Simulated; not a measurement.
# Grüneisen parameters and expansion of ZnCu (Pm-3m), part 2 of 4

Wanted: mode Grüneisen parameters of ZnCu and a free-energy fit over volumes.

DFT PBEsol, scalar-relativistic, plane waves, PAW.

So far. Step 2 (A first coarse run): The start is under -4.1 GPa at this level and looks like a metal on this mesh.

### 4. Relaxing to small residual forces and stress

The relaxation is repeated with tighter thresholds on force and stress, since phonons are sensitive to what is left; a change of mesh or smearing in the input moves the cell too.

Contents of input.yaml:

```yaml
crystal:
  lattice:
    - [2.9078796817, 0.0, 0.0]
    - [0.0, 2.9078796817, 0.0]
    - [0.0, 0.0, 2.9078796817]
  atoms:
    - { symbol: Zn, position: [0.5, 0.5, 0.5] }
    - { symbol: Cu, position: [0.0, 0.0, 0.0] }
kpoints:
  mp_grid: { grid: [16, 16, 16] }
hamiltonian:
  xc: pbesol
scf:
  occupations: { method: methfessel_paxton, width: 0.2 }
output:
  forces: true
  stress: true
  eigenvalues: true
  write_density: true
  write_potential: true
  elf: true
  volumetric_format: npy
relax:
  adjacent_minimum: "off"
  f_tol: 0.001
  max_steps: 60
  cell: { stress_tol: 0.01 }
```

Run with:

```
$ dft run input.yaml --threads 4 --pin off --max-ram 8192MiB --backend cpu --events-out ev --progress --plain --runs-dir out
```

Numbers of over 12 decimals in the logs are rounded to 6 here.

The log of the run:

```text
[...]
Crystal: 2 atoms, lattice volume = 24.588 Å³
Basis set: ecut = 420 eV, 461 PW (Γ), exchange–correlation on 40×40×40 points (8 copies of the dense FFT grid, shifted against one another)
Bands: 20, of which v1, the nominal top of the filled ones, is band 16 counted from 1 (15 counted from 0)
Symmetry: 48 space group operations
[...]
k-points: 165 of 4096
[...]
SCF iter   1: F=—  HF=-9869.887514 eV  |F-HF|=—  |Δ(HF+E_count)|=         —  Δρ=1.39e-2  dr2=2.54e-2  ethr=1.77e-3  ⟨swp⟩=5.0  Hψ=13688  notcnv=0
[...]
SCF iter   6: F=-9869.882124 eV  HF=-9869.882124 eV  |F-HF|=3.13e-9  |Δ(HF+E_count)|=   2.48e-7  S|Δr|=    0.00e0  Δρ=5.05e-6  dr2=2.12e-9  ethr=3.23e-10  ⟨swp⟩=9.4  Hψ=22921  notcnv=0
SCF 1 converged in 6 iterations: F = -9869.882124 eV  dr2 = 2.12e-9
[...]
relax step   1: F+E_penalty+E_count = -9869.88212354 eV  Δ(F+E_penalty+E_count) = +0.000e0 eV  max|allowed force component| = 1.883e-29 eV/Å  Δτ_max = 0.0000 Å  P = +0.042 GPa  Ω = 24.588 Å³  (6 SCF iters, dr2 threshold 1.00e-7 eV, accepted)
Crystal: 2 atoms, lattice volume = 24.593 Å³
[...]
SCF iter   4: F=-9869.882121 eV  HF=-9869.882121 eV  |F-HF|=2.18e-11  |Δ(HF+E_count)|=  8.11e-10  S|Δr|=    0.00e0  Δρ=4.04e-7  dr2=1.48e-11  ethr=1.43e-11  ⟨swp⟩=6.0  Hψ=15934  notcnv=0
SCF 2 converged in 4 iterations: F = -9869.882121 eV  dr2 = 1.48e-11
relax step   2: F+E_penalty+E_count = -9869.88212058 eV  Δ(F+E_penalty+E_count) = +2.958e-6 eV  max|allowed force component| = 2.136e-30 eV/Å  Δτ_max = 0.0000 Å  P = +0.019 GPa  Ω = 24.593 Å³  energy of the carried Pulay correction = -3.771e-6 eV  (4 SCF iters, dr2 threshold 4.43e-9 eV, accepted)
Crystal: 2 atoms, lattice volume = 24.596 Å³
[...]
SCF iter   4: F=-9869.882118 eV  HF=-9869.882118 eV  |F-HF|=9.09e-12  |Δ(HF+E_count)|=  3.93e-10  S|Δr|=    0.00e0  Δρ=4.08e-7  dr2=1.12e-11  ethr=2.77e-12  ⟨swp⟩=4.9  Hψ=16854  notcnv=0
SCF 3 converged in 4 iterations: F = -9869.882118 eV  dr2 = 1.12e-11
relax step   3: F+E_penalty+E_count = -9869.88211781 eV  Δ(F+E_penalty+E_count) = +2.772e-6 eV  max|allowed force component| = 1.150e-30 eV/Å  Δτ_max = 0.0000 Å  P = -0.000 GPa  Ω = 24.596 Å³  energy of the carried Pulay correction = -6.734e-6 eV  (4 SCF iters, dr2 threshold 8.58e-10 eV, accepted)
[...]
SCF iter   1: F=—  HF=-9869.882123 eV  |F-HF|=—  |Δ(HF+E_count)|=         —  Δρ=1.08e-6  dr2=6.66e-11  ethr=3.13e-8  ⟨swp⟩=3.1  Hψ=23768  notcnv=0
eigensolver tolerance schedule: the retry pair's looser diagonalisation over-reported the residual by 145737.89 of it (diagonalisation noise at an unbounded share of the residual, at the tolerance the schedule requests for it); recorded, not acted on — ethr = c·dr2/N_el stays at c = 1.0e-1
SCF iter   2: F=—  HF=-9869.882123 eV  |F-HF|=—  |Δ(HF+E_count)|=   9.24e-7  S|Δr|=    0.00e0  Δρ=7.14e-7  dr2=5.05e-11  ethr=2.15e-13 (applied; sched 1.00e-12)  ⟨swp⟩=3.4  Hψ=8748  notcnv=0
[...]
SCF iter   5: F=-9869.882123 eV  HF=-9869.882123 eV  |F-HF|=1.82e-12  |Δ(HF+E_count)|=  1.82e-12  S|Δr|=    0.00e0  Δρ=2.49e-8  dr2=5.14e-14  ethr=1.00e-12  ⟨swp⟩=4.6  Hψ=11919  notcnv=0
SCF 4 converged in 5 iterations: F = -9869.882123 eV  dr2 = 5.14e-14
relax step   4: F+E_penalty+E_count = -9869.88212347 eV  Δ(F+E_penalty+E_count) = -5.661e-6 eV  max|allowed force component| = 4.207e-30 eV/Å  Δτ_max = 0.0000 Å  P = -0.000 GPa  Ω = 24.596 Å³  stress off target by 2.13e-4 GPa  SCF on the basis re-selected at this cell (its energy is not comparable with the rows above)  (5 SCF iters)
basis re-selected at this cell: Δ(F+E_penalty+E_count) = -5.661e-6 eV, ΔP = -0.000 GPa vs the last step (what re-selecting the basis moved, of the pressure what is left beyond the Pulay correction that the steps carried, after the strain that the cell walked since its last selection, with what the two solves' SCF thresholds leave and, on support functions, any second-order correction that the steps lacked; it is no m [...]
SCF converged after 5 iterations
Stability not checked: this state was not tested for a lower state beside it, because cold or Methfessel-Paxton smearing, or corrected tetrahedra, fill the levels in a way that the test cannot read (fill_not_monotonic; see scf.lower_state_search)
Free energy (F): -9869.882123 eV
[...]
Internal energy: -9869.880930 eV  (E = F + TS)
E sigma→0 (E₀):  -9869.881825 eV
Entropy (-TS):   -0.001194 eV (-0.597 meV/atom)
Fermi energy:    15.040898 eV
[...]
--- Stress (GPa, compression-positive) ---
       -0.000213      -0.000000      -0.000000
       -0.000000      -0.000213       0.000000
       -0.000000       0.000000      -0.000213
  P = ⅓ Tr σ = -0.0002 GPa (-0.002 kbar)
--- Band table (eV; the first three rows and the last of 165) ---
  k-point 0: bands = [... 12 lower, 12.2762, 12.2762, 12.2762, 21.3215, 21.3215, 21.3215, 26.5165, 26.5165]
  k-point 1: bands = [... 12 lower, 12.2495, 12.2495, 12.2728, 20.6224, 21.4346, 21.4346, 26.5531, 26.9528]
  k-point 2: bands = [... 12 lower, 12.1755, 12.1755, 12.2632, 19.1629, 21.7673, 21.7673, 26.6636, 27.3315]
  k-point 164: bands = [... 12 lower, 12.5485, 12.5485, 19.1319, 19.4263, 19.4263, 19.4263, 19.6794, 19.6794]
--- Relaxed structure (3 steps of the walk, 3 accepted, 1 SCFs on fresh bases) ---
[...]
cell:  # Å, volume = 24.5960 Å³
    - [2.908180, 0, 0]
    - [0, 2.908180, 0]
    - [0, 0, 2.908180]
  atoms:
    - { symbol: Zn, position: [0.5, 0.5, 0.5] }
    - { symbol: Cu, position: [0, 0, 0] }
```

It took 8.2 s on 4 threads of Arm Neoverse N1, shared host; peak memory 0.44 GiB.

Little changed from the start: no atom moved by 0.005 Å and no cell edge by 0.1 %.

This step gave:

```
pressure        : -2.13e-4 GPa
volume per atom : 12.30 Å³
```

Valence density in the ac plane at fractional y = 0.000, with atoms of Cu within 0.2 Å of it. It is the smooth field of the valence electrons, not physical close to the nuclei.

Values in e/Å³, 15 rows by 15 columns:
```
48 34 13  4  1  0  0  0  0  0  0  1  4 13 34
18 13  6  2  1  0  0  0  0  0  0  1  2  6 13
 5  4  2  1  0  0  0  0  0  0  0  0  1  2  4
 1  1  1  0  0  0  0  0  0  0  0  0  0  1  1
 0  0  0  0  0  0  0  0  0  0  0  0  0  0  0
 0  0  0  0  0  0  0  0  0  0  0  0  0  0  0
 0  0  0  0  0  0  0  0  0  0  0  0  0  0  0
 0  0  0  0  0  0  0  0  0  0  0  0  0  0  0
 0  0  0  0  0  0  0  0  0  0  0  0  0  0  0
 0  0  0  0  0  0  0  0  0  0  0  0  0  0  0
 1  1  1  0  0  0  0  0  0  0  0  0  0  1  1
 5  4  2  1  0  0  0  0  0  0  0  0  1  2  4
18 13  6  2  1  0  0  0  0  0  0  1  2  6 13
48 34 13  4  1  0  0  0  0  0  0  1  4 13 34
70 48 18  5  1  0  0  0  0  0  0  1  5 18 48
```
Columns run along a (2.9 Å), rows up along c (2.9 Å). Atoms in or near the plane, at fractional coordinates: Cu at (0.00, 0.00).

Electrostatic potential energy in the ac plane at fractional y = 0.000, with atoms of Cu within 0.2 Å of it. With pseudopotentials it is smooth inside the atoms' cores, unlike the true potential.

Ten even steps from '_' (-41 eV) to '@' (17 eV):
```
______::**%%@@@@@@@@%%**::____
____..==##@@@@@@@@@@@@##==..__
::::==**%%@@@@@@@@@@@@%%**==::
++**##%%@@@@@@@@@@@@@@@@%%##**
%%%%@@@@@@@@@@@@@@@@@@@@@@@@%%
@@@@@@@@@@@@@@@@@@@@@@@@@@@@@@
@@@@@@@@@@@@@@@@@@@@@@@@@@@@@@
@@@@@@@@@@@@@@@@@@@@@@@@@@@@@@
@@@@@@@@@@@@@@@@@@@@@@@@@@@@@@
%%%%@@@@@@@@@@@@@@@@@@@@@@@@%%
++**##%%@@@@@@@@@@@@@@@@%%##**
::::==**%%@@@@@@@@@@@@%%**==::
____..==##@@@@@@@@@@@@##==..__
______::**%%@@@@@@@@%%**::____
______::++%%@@@@@@@@%%++::____
```
Columns run along a (2.9 Å; values clipped at the 3rd and 97th percentile), rows up along c (2.9 Å). Atoms in or near the plane, at fractional coordinates: Cu at (0.00, 0.00).

ELF in the ac plane at fractional y = 0.000, with atoms of Cu within 0.2 Å of it. It is the smooth field of the valence electrons, not physical close to the nuclei.

Values, 15 rows by 15 columns:
```
0.86 0.75 0.46 0.25 0.19 0.16 0.20 0.26 0.26 0.20 0.16 0.19 0.25 0.46 0.75
0.55 0.46 0.30 0.21 0.17 0.17 0.22 0.28 0.28 0.22 0.17 0.17 0.21 0.30 0.46
0.27 0.25 0.21 0.18 0.17 0.19 0.26 0.30 0.30 0.26 0.19 0.17 0.18 0.21 0.25
0.19 0.19 0.17 0.17 0.19 0.24 0.29 0.31 0.31 0.29 0.24 0.19 0.17 0.17 0.19
0.16 0.16 0.17 0.19 0.24 0.29 0.31 0.31 0.31 0.31 0.29 0.24 0.19 0.17 0.16
0.19 0.20 0.22 0.26 0.29 0.31 0.31 0.31 0.31 0.31 0.31 0.29 0.26 0.22 0.20
0.25 0.26 0.28 0.30 0.31 0.31 0.31 0.30 0.30 0.31 0.31 0.31 0.30 0.28 0.26
0.25 0.26 0.28 0.30 0.31 0.31 0.31 0.30 0.30 0.31 0.31 0.31 0.30 0.28 0.26
0.19 0.20 0.22 0.26 0.29 0.31 0.31 0.31 0.31 0.31 0.31 0.29 0.26 0.22 0.20
0.16 0.16 0.17 0.19 0.24 0.29 0.31 0.31 0.31 0.31 0.29 0.24 0.19 0.17 0.16
0.19 0.19 0.17 0.17 0.19 0.24 0.29 0.31 0.31 0.29 0.24 0.19 0.17 0.17 0.19
0.27 0.25 0.21 0.18 0.17 0.19 0.26 0.30 0.30 0.26 0.19 0.17 0.18 0.21 0.25
0.55 0.46 0.30 0.21 0.17 0.17 0.22 0.28 0.28 0.22 0.17 0.17 0.21 0.30 0.46
0.86 0.75 0.46 0.25 0.19 0.16 0.20 0.26 0.26 0.20 0.16 0.19 0.25 0.46 0.75
0.93 0.86 0.55 0.27 0.19 0.16 0.19 0.25 0.25 0.19 0.16 0.19 0.27 0.55 0.86
```
Columns run along a (2.9 Å), rows up along c (2.9 Å). Atoms in or near the plane, at fractional coordinates: Cu at (0.00, 0.00).

The residual pressure is -2.1e-4 GPa, small enough for phonons.

### 5. Phonons, V/V0 1

Phonons at this volume give one point of F(V, T); meshes stay fixed along the series.

Contents of input.yaml:

```yaml
crystal:
  lattice:
    - [2.9081802447, 0.0, 0.0]
    - [0.0, 2.9081802447, 0.0]
    - [0.0, 0.0, 2.9081802447]
  atoms:
    - { symbol: Zn, position: [0.5, 0.5, 0.5] }
    - { symbol: Cu, position: [0.0, 0.0, 0.0] }
kpoints:
  mp_grid: { grid: [16, 16, 16] }
hamiltonian:
  xc: pbesol
scf:
  occupations: { method: methfessel_paxton, width: 0.2 }
output:
  eigenvalues: true
phonons:
  method: dfpt
  qmesh: [4, 4, 4]
  temperatures: { t_max: 1000, t_step: 50 }
  qpath:
    path:
      - [[0.0, 0.0, 0.0], [0.0, 0.5, 0.0], [0.5, 0.5, 0.0], [0.0, 0.0, 0.0], [0.5, 0.5, 0.5], [0.0, 0.5, 0.0]]
      - [[0.5, 0.5, 0.5], [0.5, 0.5, 0.0]]
    npoints: 10
```

The log of the run:

```text
[...]
Crystal: 2 atoms, lattice volume = 24.596 Å³
Basis set: ecut = 420 eV, 461 PW (Γ), exchange–correlation on 40×40×40 points (8 copies of the dense FFT grid, shifted against one another)
Bands: 20, of which v1, the nominal top of the filled ones, is band 16 counted from 1 (15 counted from 0)
Symmetry: 48 space group operations
k-points: 165 of 4096
[...]
SCF iter   1: F=—  HF=-9869.887513 eV  |F-HF|=—  |Δ(HF+E_count)|=         —  Δρ=1.39e-2  dr2=2.54e-2  ethr=1.77e-3  ⟨swp⟩=5.0  Hψ=13691  notcnv=0
[...]
SCF iter   8: F=-9869.882123 eV  HF=-9869.882123 eV  |F-HF|=1.82e-12  |Δ(HF+E_count)|=  5.64e-11  S|Δr|=    0.00e0  Δρ=3.43e-8  dr2=9.60e-14  ethr=1.00e-12  ⟨swp⟩=6.8  Hψ=16027  notcnv=0
SCF 1 converged in 8 iterations: F = -9869.882123 eV  dr2 = 9.60e-14
[...]
phonons: the bands overlap, so this run is a metal and interpolates without the dipole-dipole term. If the crystal is really an insulator or semiconductor, its LO-TO splitting is missing
NSCF: frozen V_eff on 165 k-points
[...]
DFPT response loops at q = (0, 0, 0) (fractional): preconditioner auto → Kerker (q_TF=auto, 2.836 Å⁻¹) (partly filled bands, converged f_vac=0.000); β = 1.00, the filter's whole step (`scf.mixing.beta` (0.50) is not read by the response loops under this deck's `scf.mixing.preconditioner`; to damp them name `kerker` or `kerker_dos`, under which they read `scf.mixing.beta`, and type it under 1.00, their step now; both keys bind the ground state too); Broyden in place of MSR1
[...]
SCF converged after 8 iterations
[...]
Free energy (F): -9869.882123 eV
[...]
Internal energy: -9869.880930 eV  (E = F + TS)
E sigma→0 (E₀):  -9869.881825 eV
Entropy (-TS):   -0.001194 eV (-0.597 meV/atom)
Fermi energy:    15.040898 eV
[...]
--- Band table (eV; the first three rows and the last of 165) ---
  k-point 0: bands = [... 12 lower, 12.2762, 12.2762, 12.2762, 21.3215, 21.3215, 21.3215, 26.5165, 26.5165]
  k-point 1: bands = [... 12 lower, 12.2495, 12.2495, 12.2728, 20.6224, 21.4346, 21.4346, 26.5531, 26.9528]
  k-point 2: bands = [... 12 lower, 12.1755, 12.1755, 12.2632, 19.1629, 21.7673, 21.7673, 26.6636, 27.3315]
  k-point 164: bands = [... 12 lower, 12.5485, 12.5485, 19.1319, 19.4263, 19.4263, 19.4263, 19.6794, 19.6794]
--- Phonons (Γ-DFPT): 2 representative perturbations + reference (Σ response iterations 8) ---
  ASR residual: 7.685e-6 → 0.000e0 eV/Å²; symmetrization residual: 1.924e-6 eV/Å²
  ASR residual per site (eV/Å²): 7.69e-6 6.79e-6
  Γ frequencies (cm⁻¹): 0.00 0.00 0.00 210.33 210.33 210.33
--- Phonons (arbitrary-q DFPT): 10 irreducible q on the 4×4×4 mesh ---
  q = [0.0000, 0.0000, 0.0000] (star 1, of the zone-centre solve; hermiticity 7.34e-7, symmetrization 4.42e-12): -0.00 -0.00 -0.00 210.33 210.33 210.33
  q = [0.0000, 0.0000, 0.2500] (star 6, 4 solved perturbations in 4032 linear systems a pass and spin channel, the states on 1296 of 4096 k-point pairs; hermiticity 1.04e-6, symmetrization 3.51e-12): 88.96 88.96 104.43 194.79 194.79 204.87
[...]
q = [0.0000, 0.2500, -0.5000] (star 12, 6 solved perturbations on 1296 of 4096 k-point pairs; hermiticity 1.39e-6, symmetrization 1.06e-7): 81.02 81.22 154.22 156.54 214.10 220.95
[...]
sum rule: each row above includes the acoustic sum rule's correction from the zone centre's row sums; it moved no ω² by more than (0.18 cm⁻¹)²
  mesh force constants: q→R imaginary residual 3.82e-18; ASR residual 7.685e-6 → 0.000e0 eV/Å²; symmetrization residual 1.155e-14 eV/Å²
  interpolated dispersion: 62 rows × 6 modes
  density of states and harmonic sums: on the 24×24×24 q-mesh, interpolated from the force constants of a 4×4×4 supercell (no non-analytic term)
  largest difference from the sums on the solved wave vectors: F 6.32e-3 eV, S 1.03e-5 and C_V 4.02e-6 eV/K
  zero-point energy: 0.055266 eV/cell   skipped modes (ω ≤ 0): 3   left out of the sums: 3.62e-5 of the cell's modes: C_V's classical limit lies that fraction below 3 k_B per atom; for a crystal, a wire or a layer, F and S can be off by more, and a phonons.interpolated_qmesh denser along its periods is the remedy for the sampling
```

Wall time 14 min (4 threads); peak memory 3.2 GiB; 53 min of CPU time.

Numbers from this step:

```yaml
gamma_frequencies: 0, 0, 0, 210.3, 210.3, 210.3 cm⁻¹ (negative: imaginary)
lowest_frequency_on_the_path: 0 cm⁻¹
zero_point_energy: 0.05527 eV/cell
point_group: m-3m
highest_frequency: 236.4 cm⁻¹
debye_temperature_from_the_second_moment: 296 K
```

No LO-TO term. Phonon branches along the path, in cm⁻¹:

| point | branch 1 | branch 2 | branch 3 | branch 4 | branch 5 | branch 6 |
| --- | --- | --- | --- | --- | --- | --- |
| Γ | 0 | 0 | 0 | 210 | 210 | 210 |
| halfway | 89 | 89 | 104 | 195 | 195 | 205 |
| X | 151 | 151 | 152 | 152 | 161 | 184 |
| halfway | 81 | 81 | 154 | 156 | 214 | 221 |
| M | 23 | 23 | 158 | 167 | 236 | 236 |
| halfway | 20 | 118 | 148 | 177 | 183 | 224 |
| Γ | 0 | 0 | 0 | 210 | 210 | 210 |
| halfway | 79 | 79 | 124 | 200 | 205 | 205 |
| R | 149 | 149 | 149 | 173 | 173 | 173 |
| halfway | 79 | 88 | 141 | 159 | 212 | 220 |
| X | 151 | 151 | 152 | 152 | 161 | 184 |
| jump to R | 149 | 149 | 149 | 173 | 173 | 173 |
| halfway | 79 | 79 | 148 | 161 | 216 | 216 |
| M | 23 | 23 | 158 | 167 | 236 | 236 |

The phonon branches as a text plot (rows in cm⁻¹):

```
    231 |            ********                                 ***
    222 |           *    *   **                     **
    212 |***       *      *    ********* ***      *****     **
    202 |  ***    **       **  **  *    *** *     *   **   *
    192 |   ***  **           **    *      * *   *     **
    182 |     ***            *         *    **  *        **
    172 |        *        *****      **       ****      * *
    163 |      **   ******                        ***    * ******
    153 |      ********  *   *         *      ***    ******  **
    143 |      * *        *   *      **      *   ****** * ***
    133 |     *            **                *  *       *
    123 |    *             **           *   *          *
    113 |     *   *          * *                 *     *   *
    103 |   **                *     *    ****     *   *
     94 |   *      *      *              ***      ** **     *
     84 |                       *       *          ***
     74 |                      *       *            *        *
     64 |  *        *    *
     54 |  *         *          *  * **
     44 | *                      *  *                         *
     34 | *           * *                                      *
     25 |*             **    *** * *                            *
     15 |*               * **   **
      5 |                 *       *
         Γ      X      M          Γ            R        X|R     M
```

Tetrahedra on 24 24 24, mean over bins of 2 cm⁻¹. The phonon density of states by wavenumber; read off at these points:

wavenumber (cm⁻¹), phonon density of states (1/cm⁻¹/cell) and a bar:
```
      1.0     0.0000 
      7.0     0.0000 
     13.0     0.0007 
     21.0     0.0040 ##
     27.0     0.0087 ###
     33.0     0.0109 ####
     39.0     0.0131 #####
     45.0     0.0149 ######
     53.0     0.0178 #######
     59.0     0.0200 ########
     65.0     0.0216 #########
     71.0     0.0222 #########
     77.0     0.0236 #########
     83.0     0.0219 #########
     91.0     0.0261 ##########
     97.0     0.0267 ###########
    103.0     0.0236 #########
    109.0     0.0221 #########
    115.0     0.0222 #########
    123.0     0.0226 #########
    129.0     0.0223 #########
    135.0     0.0281 ###########
    141.0     0.0364 ###############
    143.0     0.0374 ###############
    147.0     0.0331 #############
    155.0     0.0317 #############
    161.0     0.0380 ###############
    167.0     0.0389 ################
    169.0     0.0448 ##################
    173.0     0.0378 ###############
    179.0     0.0279 ###########
    185.0     0.0268 ###########
    193.0     0.0282 ###########
    199.0     0.0307 ############
    205.0     0.0374 ###############
    211.0     0.0599 ########################
    217.0     0.0750 ##############################
    219.0     0.0751 ##############################
    225.0     0.0386 ###############
    231.0     0.0210 ########
    237.0     0.0003
```

Harmonic. Thermo, by row:

| T (K) | F_vib (meV/atom) | S (J/mol-atom/K) | C_V (J/mol-atom/K) |
| --- | --- | --- | --- |
| 0 | 27.63 | 0 | 0 |
| 50 | 26.85 | 4.554 | 8.189 |
| 100 | 22.22 | 13.31 | 17.02 |
| 150 | 13.25 | 21.04 | 20.77 |
| 200 | 0.68 | 27.27 | 22.44 |
| 250 | -14.82 | 32.38 | 23.29 |
| 300 | -32.74 | 36.67 | 23.77 |
| 350 | -52.72 | 40.36 | 24.07 |
| 400 | -74.49 | 43.59 | 24.27 |
| 450 | -97.84 | 46.46 | 24.41 |
| 500 | -122.6 | 49.03 | 24.51 |
| 550 | -148.6 | 51.38 | 24.59 |
| 600 | -175.8 | 53.52 | 24.64 |
| 650 | -204.1 | 55.49 | 24.69 |
| 700 | -233.3 | 57.32 | 24.72 |
| 750 | -263.4 | 59.03 | 24.75 |
| 800 | -294.4 | 60.63 | 24.77 |
| 850 | -326.3 | 62.13 | 24.79 |
| 900 | -358.8 | 63.55 | 24.81 |
| 950 | -392.1 | 64.89 | 24.82 |
| 1000 | -426.1 | 66.16 | 24.83 |

The modes has structure finer than the step of the table below, so its rows give means over 5 cm⁻¹, whole bins alone (the curve runs from -10 to 253 cm⁻¹). Peaks (cm⁻¹: height): Cu 99.3: 0.0187, 142.4: 0.0269, 165.6: 0.0188, 216.9: 0.0316; Zn 99.3: 0.0140, 158.9: 0.0271, 167.2: 0.0314, 216.9: 0.0400.

Phonopy on the run's constants, 19x19x19 mesh, Gaussian sigma 2.0 cm⁻¹. Modes against wavenumber; means over each step; values in 1/cm⁻¹/cell:

| wavenumber (cm⁻¹) | Cu | Zn |
| --- | --- | --- |
| -5 | 5.2e-6 | 5.2e-6 |
| 0 | 3.0e-5 | 3.0e-5 |
| 5 | 8.7e-5 | 7.5e-5 |
| 10 | 4.0e-4 | 3.6e-4 |
| 15 | 7.9e-4 | 6.8e-4 |
| 20 | 0.00238 | 0.00205 |
| 25 | 0.00435 | 0.00379 |
| 30 | 0.00494 | 0.00435 |
| 35 | 0.00599 | 0.00510 |
| 40 | 0.00709 | 0.00605 |
| 45 | 0.00830 | 0.00727 |
| 50 | 0.00861 | 0.00723 |
| 55 | 0.00987 | 0.00817 |
| 60 | 0.0108 | 0.00918 |
| 65 | 0.0121 | 0.0100 |
| 70 | 0.0116 | 0.00934 |
| 75 | 0.0129 | 0.0106 |
| 80 | 0.0117 | 0.00958 |
| 85 | 0.0142 | 0.0111 |
| 90 | 0.0133 | 0.0107 |
| 95 | 0.0134 | 0.0107 |
| 100 | 0.0169 | 0.0128 |
| 105 | 0.0108 | 0.00873 |
| 110 | 0.0125 | 0.00980 |
| 115 | 0.0142 | 0.0100 |
| 120 | 0.0118 | 0.00912 |
| 125 | 0.0131 | 0.00923 |
| 130 | 0.0164 | 0.0103 |
| 135 | 0.0164 | 0.0103 |
| 140 | 0.0229 | 0.0103 |
| 145 | 0.0247 | 0.0102 |
| 150 | 0.0196 | 0.0100 |
| 155 | 0.0178 | 0.0171 |
| 160 | 0.0138 | 0.0237 |
| 165 | 0.0168 | 0.0250 |
| 170 | 0.0131 | 0.0270 |
| 175 | 0.0124 | 0.0199 |
| 180 | 0.0113 | 0.0163 |
| 185 | 0.0119 | 0.0160 |
| 190 | 0.0112 | 0.0148 |
| 195 | 0.0129 | 0.0169 |
| 200 | 0.0136 | 0.0175 |
| 205 | 0.0171 | 0.0219 |
| 210 | 0.0241 | 0.0304 |
| 215 | 0.0313 | 0.0392 |
| 220 | 0.0277 | 0.0355 |
| 225 | 0.0176 | 0.0226 |
| 230 | 0.0106 | 0.0135 |
| 235 | 0.00417 | 0.00523 |
| 240 | 3.3e-4 | 4.1e-4 |
| 245 | 9.0e-7 | 9.0e-7 |

No LO-TO term. The modes at Γ (shares of kinetic energy by element, %):

| mode | frequency (cm⁻¹) | symmetry | Zn % | Cu % |
| --- | --- | --- | --- | --- |
| 1 | 0.0 | T1u | 51 | 49 |
| 2 | 0.0 | T1u | 51 | 49 |
| 3 | 0.0 | T1u | 51 | 49 |
| 4 | 210.3 | T1u | 49 | 51 |
| 5 | 210.3 | T1u | 49 | 51 |
| 6 | 210.3 | T1u | 49 | 51 |

Displacements in mode 5 (210.3 cm⁻¹), the largest set to 1:
```
Zn1  0.00 -0.01 -0.97
Cu2  0.00  0.01  1.00
```

No mode is imaginary beyond numerical noise at the solved wavevectors.

(Part 2 of 4 ends here.)

[Logs are printed without paths, hosts, clocks, repeated set-up lines and the standing remarks that a program may print on its own settings, such as how far it seeks lower states.]

[Hosts, paths, dates, database ids (printed as entryN), source tags and the programs' standing remarks are cut or masked in the printed files.]

[A step with changed settings may run another functional than the one named; its input shows which.]

[Of the runs on displaced cells, only some may be shown.]
